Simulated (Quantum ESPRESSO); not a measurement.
## Carriers in Al3Ga5N8 (alloy, x = 0.625, one random ordering in a cell of 16 atoms, cell built by hand)

Aim: where do the bands of Al3Ga5N8 (alloy, x = 0.625, one random ordering in a cell of 16 atoms, cell built by hand) have their extrema, how heavy are electrons and holes, and what Seebeck coefficient follows?

Main program and level: Quantum ESPRESSO 7.5; DFT PBEsol, scalar-relativistic, plane waves, GBRV ultrasoft pseudopotentials.

The structure was built from a prototype and need not be the compound's stable phase.

### Step 1. Set-up

It takes space group I-4m2 (No. 119, tetragonal). Conventional cell: a = 6.300 Å, b = 6.300 Å, c = 8.910 Å, α = 90.00°, β = 90.00°, γ = 90.00°. Nearest to Ga lie 4 N at 1.93 Å. Nearest to Al lie 4 N at 1.93 Å. N has 2 Al at 1.93 Å and 2 Ga at 1.93 Å nearest. N has 3 Ga at 1.93 Å and 1 Al at 1.93 Å nearest. Farther neighbours and most contacts between anions are not listed.

### Step 2. A first look on a coarse mesh

A cheap first run: it tells metal from semiconductor and sets the mesh and the occupations of what follows.

File probe.in:

```
&control
   calculation = 'scf'
   prefix = 'x'
   outdir = './tmp'
   pseudo_dir = './pseudo'
   tprnfor = .true.
   tstress = .true.
   verbosity = 'high'
/
&system
   ibrav = 0
   nat = 16
   ntyp = 3
   ecutwfc = 45.0
   ecutrho = 270.0
   occupations = 'smearing'
   smearing = 'gaussian'
   degauss = 0.01
/
&electrons
   conv_thr = 1.0d-07
   mixing_beta = 0.7
   electron_maxstep = 100
/
ATOMIC_SPECIES
 Ga     69.7230  Ga.upf
 Al     26.9815  Al.upf
 N      14.0070  N.upf
CELL_PARAMETERS angstrom
    -3.150161000    3.150161000    4.455000000
     3.150161000   -3.150161000    4.455000000
     3.150161000    3.150161000   -4.455000000
ATOMIC_POSITIONS crystal
 Ga     0.250000000   0.250000000   0.500000000
 Ga     0.250000000   0.750000000   0.000000000
 Al     0.250000000   0.750000000   0.500000000
 Al     0.250000000   0.250000000   0.000000000
 Al     0.750000000   0.750000000   0.000000000
 Ga     0.750000000   0.250000000   0.500000000
 Ga     0.750000000   0.250000000   0.000000000
 Ga     0.750000000   0.750000000   0.500000000
 N      0.375000000   0.625000000   0.750000000
 N      0.375000000   0.125000000   0.250000000
 N      0.375000000   0.125000000   0.750000000
 N      0.375000000   0.625000000   0.250000000
 N      0.875000000   0.125000000   0.250000000
 N      0.875000000   0.625000000   0.750000000
 N      0.875000000   0.625000000   0.250000000
 N      0.875000000   0.125000000   0.750000000
K_POINTS automatic
 4 4 4 0 0 0
```

Started as:

```sh
$ OMP_NUM_THREADS=1 mpirun -n 4 pw.x -nk 4 -in probe.in > probe.out
```

The log of the run:

```text
Program PWSCF v.7.5

     This program is part of the open-source Quantum ESPRESSO suite
     for quantum simulation of materials; please cite
         "P. Giannozzi et al., J. Phys.:Condens. Matter 21 395502 (2009);
         "P. Giannozzi et al., J. Phys.:Condens. Matter 29 465901 (2017);
         "P. Giannozzi et al., J. Chem. Phys. 152 154105 (2020);
     in publications or presentations arising from this work. More details at

     Message from routine setup:
     using ibrav=0 with symmetry is DISCOURAGED, use correct ibrav instead

     G-vector sticks info
     --------------------
     sticks:   dense  smooth     PW     G-vecs:    dense   smooth      PW
     Sum        3045    2025    641                89193    48767    8657

     Using Slab Decomposition

     bravais-lattice index     =            0
     lattice parameter (alat)  =      11.9059  a.u.
     unit-cell volume          =    1193.3554 (a.u.)^3
     number of atoms/cell      =           16
     number of atomic types    =            3
     number of electrons       =       144.00
     number of Kohn-Sham states=           86
     kinetic-energy cutoff     =      45.0000  Ry
     charge density cutoff     =     270.0000  Ry
     scf convergence threshold =      1.0E-07
     mixing beta               =       0.7000
     number of iterations used =            8  plain     mixing
     Exchange-correlation= SLA  PW   PSX  PSC
                           (   1   4  10   8   0   0   0)

     celldm(1)=  11.905883  celldm(2)=   0.000000  celldm(3)=   0.000000
     celldm(4)=   0.000000  celldm(5)=   0.000000  celldm(6)=   0.000000

     crystal axes: (cart. coord. in units of alat)
               a(1) = (  -0.500000   0.500000   0.707107 )
               a(2) = (   0.500000  -0.500000   0.707107 )
               a(3) = (   0.500000   0.500000  -0.707107 )

     reciprocal axes: (cart. coord. in units 2 pi/alat)
               b(1) = ( -0.000000  1.000000  0.707107 )
               b(2) = (  1.000000 -0.000000  0.707107 )
               b(3) = (  1.000000  1.000000  0.000000 )

     PseudoPot. # 1 for Ga read from file:
     ./pseudo/Ga.upf
     Pseudo is Ultrasoft + core correction, Zval = 19.0
     Using radial grid of  871 points,  6 beta functions with:
                l(1) =   0
                l(2) =   0
                l(3) =   1
                l(4) =   1
                l(5) =   2
                l(6) =   2
     Q(r) pseudized with  8 coefficients,  rinner =    1.250   1.250   1.250
                                                       1.250   1.250

     PseudoPot. # 2 for Al read from file:
     ./pseudo/Al.upf
     Pseudo is Ultrasoft + core correction, Zval =  3.0
     Using radial grid of  893 points,  3 beta functions with:
                l(1) =   0
                l(2) =   1
                l(3) =   2
     Q(r) pseudized with  8 coefficients,  rinner =    0.900   0.900   0.900
                                                       0.900   0.900

     PseudoPot. # 3 for N  read from file:
     ./pseudo/N.upf
     Pseudo is Ultrasoft + core correction, Zval =  5.0
     Using radial grid of  729 points,  4 beta functions with:
                l(1) =   0
                l(2) =   0
                l(3) =   1
                l(4) =   1
     Q(r) pseudized with  8 coefficients,  rinner =    0.900   0.900   0.900

     atomic species   valence    mass     pseudopotential
     Ga               19.00    69.72300     Ga( 1.00)
     Al                3.00    26.98150     Al( 1.00)
     N                 5.00    14.00700     N ( 1.00)

      8 Sym. Ops. (no inversion) found

                                    s                        frac. trans.

      isym =  1     identity

 cryst.   s( 1) = (     1          0          0      )
                  (     0          1          0      )
                  (     0          0          1      )

 cart.    s( 1) = (  1.0000000 -0.0000000 -0.0000000 )
                  ( -0.0000000  1.0000000  0.0000000 )
                  (  0.0000000  0.0000000  1.0000000 )

      isym =  2     180 deg rotation - cart. axis [0,0,1]

 cryst.   s( 2) = (     0          1          0      )
                  (     1          0          0      )
                  (    -1         -1         -1      )

 cart.    s( 2) = ( -1.0000000  0.0000000 -0.0000000 )
                  (  0.0000000 -1.0000000  0.0000000 )
                  ( -0.0000000 -0.0000000  1.0000000 )

      isym =  3     180 deg rotation - cart. axis [1,1,0]

 cryst.   s( 3) = (    -1          0          0      )
                  (     0         -1          0      )
                  (     1          1          1      )

 cart.    s( 3) = ( -0.0000000  1.0000000  0.0000000 )
                  (  1.0000000 -0.0000000 -0.0000000 )
                  (  0.0000000  0.0000000 -1.0000000 )

      isym =  4     180 deg rotation - cart. axis [1,-1,0]

 cryst.   s( 4) = (     0         -1          0      )
                  (    -1          0          0      )
                  (     0          0         -1      )

 cart.    s( 4) = (  0.0000000 -1.0000000  0.0000000 )
                  ( -1.0000000  0.0000000 -0.0000000 )
                  ( -0.0000000 -0.0000000 -1.0000000 )

      isym =  5     inv. 180 deg rotation - cart. axis [0,1,0]

 cryst.   s( 5) = (     0          0         -1      )
[...]
cart.    s( 5) = (  1.0000000  0.0000000 -0.0000000 )
[...]
isym =  6     inv. 180 deg rotation - cart. axis [1,0,0]

 cryst.   s( 6) = (     1          1          1      )
[...]
cart.    s( 6) = ( -1.0000000 -0.0000000 -0.0000000 )
[...]
isym =  7     inv.  90 deg rotation - cart. axis [0,0,-1]

 cryst.   s( 7) = (    -1         -1         -1      )
                  (     0          0          1      )
                  (     1          0          0      )

 cart.    s( 7) = ( -0.0000000 -1.0000000  0.0000000 )
                  (  1.0000000  0.0000000 -0.0000000 )
                  (  0.0000000 -0.0000000 -1.0000000 )

      isym =  8     inv.  90 deg rotation - cart. axis [0,0,1]

 cryst.   s( 8) = (     0          0          1      )
                  (    -1         -1         -1      )
                  (     0          1          0      )

 cart.    s( 8) = (  0.0000000  1.0000000  0.0000000 )
                  ( -1.0000000 -0.0000000 -0.0000000 )
                  ( -0.0000000  0.0000000 -1.0000000 )

   Cartesian axes

     site n.     atom                  positions (alat units)
         1        Ga     tau(   1) = (   0.2500000   0.2500000   0.0000000  )
[...]
k =-0.5000 0.0000-0.3536 (  6116 PWs)   bands (ev):

[...]
17.4435  17.5065  17.5067  17.8332  18.0829  18.4608

     occupation numbers
[...]
0.0000   0.0000   0.0000   0.0000   0.0000   0.0000

          k =-0.2500 0.2500-0.3536 (  6081 PWs)   bands (ev):

[...]
16.7456  17.0356  17.3878  17.5879  17.9363  18.1435

     occupation numbers
[...]
0.0000   0.0000   0.0000   0.0000   0.0000   0.0000

          k = 0.5000 0.5000 0.3536 (  6032 PWs)   bands (ev):

[...]
17.5547  17.5722  17.6034  17.6151  17.6177  18.5660

     occupation numbers
[...]
0.0000   0.0000   0.0000   0.0000   0.0000   0.0000

          k = 0.0000 0.0000 0.3536 (  6102 PWs)   bands (ev):

[...]
occupation numbers
[...]
k =-1.0000-0.2500-0.1768 (  6070 PWs)   bands (ev):

[...]
occupation numbers
[...]
k = 0.0000 0.5000 0.0000 (  6081 PWs)   bands (ev):

[...]
occupation numbers
[...]
0.0000   0.0000   0.0000   0.0000   0.0000   0.0000

          k =-0.7500-0.2500 0.0000 (  6032 PWs)   bands (ev):

[...]
17.4842  17.5738  17.6201  17.6482  17.6607  18.4269

     occupation numbers
[...]
0.0000   0.0000   0.0000   0.0000   0.0000   0.0000

          k =-1.0000-1.0000-0.7071 (  6074 PWs)   bands (ev):

[...]
16.8829  17.0710  17.0710  17.2589  17.3760  18.0135

     occupation numbers
[...]
1.0000   1.0000   1.0000   1.0000   1.0000   1.0000   1.0000   1.0000
     1.0000   1.0000   1.0000   1.0000   1.0000   1.0000   1.0000   1.0000
     1.0000   1.0000   1.0000   1.0000   1.0000   1.0000   1.0000   1.0000
     1.0000   1.0000   1.0000   1.0000   1.0000   1.0000   1.0000   1.0000
     1.0000   1.0000   1.0000   1.0000   1.0000   1.0000   1.0000   1.0000
     1.0000   1.0000   1.0000   1.0000   1.0000   1.0000   1.0000   1.0000
     1.0000   1.0000   1.0000   1.0000   1.0000   1.0000   1.0000   1.0000
     0.0000   0.0000   0.0000   0.0000   0.0000   0.0000   0.0000   0.0000
     0.0000   0.0000   0.0000   0.0000   0.0000   0.0000

     the Fermi energy is    10.1675 ev

!    total energy              =   -2256.73287020 Ry
     estimated scf accuracy    <          2.2E-09 Ry
     smearing contrib. (-TS)   =      -0.00000000 Ry
     internal energy E=F+TS    =   -2256.73287020 Ry

     The total energy is F=E-TS. E is the sum of the following terms:
     one-electron contribution =   -1940.35715737 Ry
     hartree contribution      =    1045.48032969 Ry
     xc contribution           =    -296.72052133 Ry
     ewald contribution        =   -1065.13552118 Ry

     convergence has been achieved in  11 iterations

     Forces acting on atoms (cartesian axes, Ry/au):

     atom    1 type  1   force =     0.00070308    0.00070308   -0.00000000
     atom    2 type  1   force =    -0.00070308    0.00070308    0.00000000
     atom    3 type  2   force =    -0.00000000    0.00000000    0.00000000
     atom    4 type  2   force =    -0.00000000   -0.00000000    0.00166628
     atom    5 type  2   force =     0.00000000    0.00000000   -0.00166628
     atom    6 type  1   force =     0.00000000    0.00000000   -0.00000000
     atom    7 type  1   force =     0.00070308   -0.00070308    0.00000000
     atom    8 type  1   force =    -0.00070308   -0.00070308   -0.00000000
     atom    9 type  3   force =    -0.00000000    0.00023517    0.04276359
     atom   10 type  3   force =     0.00000000   -0.02975228    0.02133379
     atom   11 type  3   force =     0.00023517    0.00000000   -0.04276359
     atom   12 type  3   force =    -0.00023517    0.00000000   -0.04276359
     atom   13 type  3   force =    -0.02975228    0.00000000   -0.02133379
     atom   14 type  3   force =     0.02975228   -0.00000000   -0.02133379
     atom   15 type  3   force =     0.00000000   -0.00023517    0.04276359
     atom   16 type  3   force =    -0.00000000    0.02975228    0.02133379
     The non-local contrib.  to forces
[...]
The ionic contribution  to forces
[...]
The local contribution  to forces
[...]
The core correction contribution to forces
[...]
The Hubbard contrib.    to forces
[...]
The SCF correction term to forces
[...]
atom    9 type  3   force =    -0.00000000    0.00001189   -0.00001351
     atom   10 type  3   force =    -0.00000000    0.00000221   -0.00000573
     atom   11 type  3   force =     0.00001189   -0.00000000    0.00001351
     atom   12 type  3   force =    -0.00001189   -0.00000000    0.00001351
     atom   13 type  3   force =     0.00000221   -0.00000000    0.00000573
     atom   14 type  3   force =    -0.00000221   -0.00000000    0.00000573
     atom   15 type  3   force =    -0.00000000   -0.00001189   -0.00001351
     atom   16 type  3   force =     0.00000000   -0.00000221   -0.00000573

     Total force =     0.112632     Total SCF correction =     0.000297

     Computing stress (Cartesian axis) and pressure

          total   stress  (Ry/bohr**3)                   (kbar)     P=       -0.75
  -0.00000176   0.00000000  -0.00000000           -0.26        0.00       -0.00
  -0.00000000  -0.00000176  -0.00000000           -0.00       -0.26       -0.00
   0.00000000   0.00000000  -0.00001169            0.00        0.00       -1.72

     kinetic stress (kbar)  17056.10      0.00      0.00
                                0.00  17056.10      0.00
                                0.00      0.00  17052.38

     local   stress (kbar) -20234.83      0.00     -0.00
                                0.00 -20234.83     -0.00
                               -0.00     -0.00    308.30

     nonloc. stress (kbar)   7333.97      0.00      0.00
                                0.00   7333.97      0.00
                                0.00      0.00   7333.50

     hartree stress (kbar)  46281.39     -0.00      0.00
                               -0.00  46281.39     -0.00
                                0.00     -0.00  36313.71

     exc-cor stress (kbar)  -4086.51      0.00      0.00
                                0.00  -4086.51      0.00
                                0.00      0.00  -4086.48

     corecor stress (kbar)  -6108.17     -0.00     -0.00
                               -0.00  -6108.17     -0.00
                               -0.00     -0.00  -6108.15

     ewald   stress (kbar) -40242.21     -0.00      0.00
                               -0.00 -40242.21     -0.00
                                0.00     -0.00 -50814.97

     hubbard stress (kbar)      0.00      0.00      0.00
                                0.00      0.00      0.00
                                0.00      0.00      0.00

     DFT-D   stress (kbar)      0.00      0.00      0.00
[...]
XDM     stress (kbar)      0.00      0.00      0.00
[...]
dft-nl  stress (kbar)      0.00      0.00      0.00
                                0.00      0.00      0.00
                                0.00      0.00      0.00

     TS-vdW  stress (kbar)      0.00      0.00      0.00
                                0.00      0.00      0.00
                                0.00      0.00      0.00

     MDB     stress (kbar)      0.00      0.00      0.00
                                0.00      0.00      0.00
                                0.00      0.00      0.00

     3D-RISM stress (kbar)      0.00      0.00      0.00
                                0.00      0.00      0.00
                                0.00      0.00      0.00

     Writing all to output data dir ./tmp/x.save/ :
     XML data file, charge density, pseudopotentials, collected wavefunctions

   JOB DONE.
```

The job ended after 73 s (4 MPI ranks of Arm Neoverse V2, shared host; peak memory 0.24 GiB).

This step gave:

| Property | Result |
| --- | --- |
| free energy | -30704.4149 eV |
| energy per atom | -1919.0259 eV |
| volume per atom | 11.05 Å³ |
| pressure | -0.07467 GPa |
| gap on the ground-state mesh | 2.489 eV |

Force by atom:

```tsv
atom	x (eV/Å)	y (eV/Å)	z (eV/Å)	size
Ga1	0.02	0.02	0.00	0.03
Ga2	-0.02	0.02	0.00	0.03
Al3	0.00	0.00	0.00	0.00
Al4	0.00	0.00	0.04	0.04
Al5	0.00	0.00	-0.04	0.04
Ga6	0.00	0.00	0.00	0.00
Ga7	0.02	-0.02	0.00	0.03
Ga8	-0.02	-0.02	0.00	0.03
N9	0.00	0.01	1.10	1.10
N10	0.00	-0.76	0.55	0.94
N11	0.01	0.00	-1.10	1.10
N12	-0.01	0.00	-1.10	1.10
N13	-0.76	0.00	-0.55	0.94
N14	0.76	0.00	-0.55	0.94
N15	0.00	-0.01	1.10	1.10
N16	0.00	0.76	0.55	0.94
```

The cell starts near rest (-0.1 GPa), and the mesh shows a gap of 2.49 eV.

(Part 1 of 7 ends here.)

[Launcher and loader lines and one remark on files are left out of these logs.]

[Logs are printed without paths, hosts, clocks, repeated set-up lines and the standing remarks that a program may print on its own settings, such as how far it seeks lower states.]

[Hosts, paths, dates, database ids (printed as entryN), source tags and the programs' standing remarks are cut or masked in the printed files.]
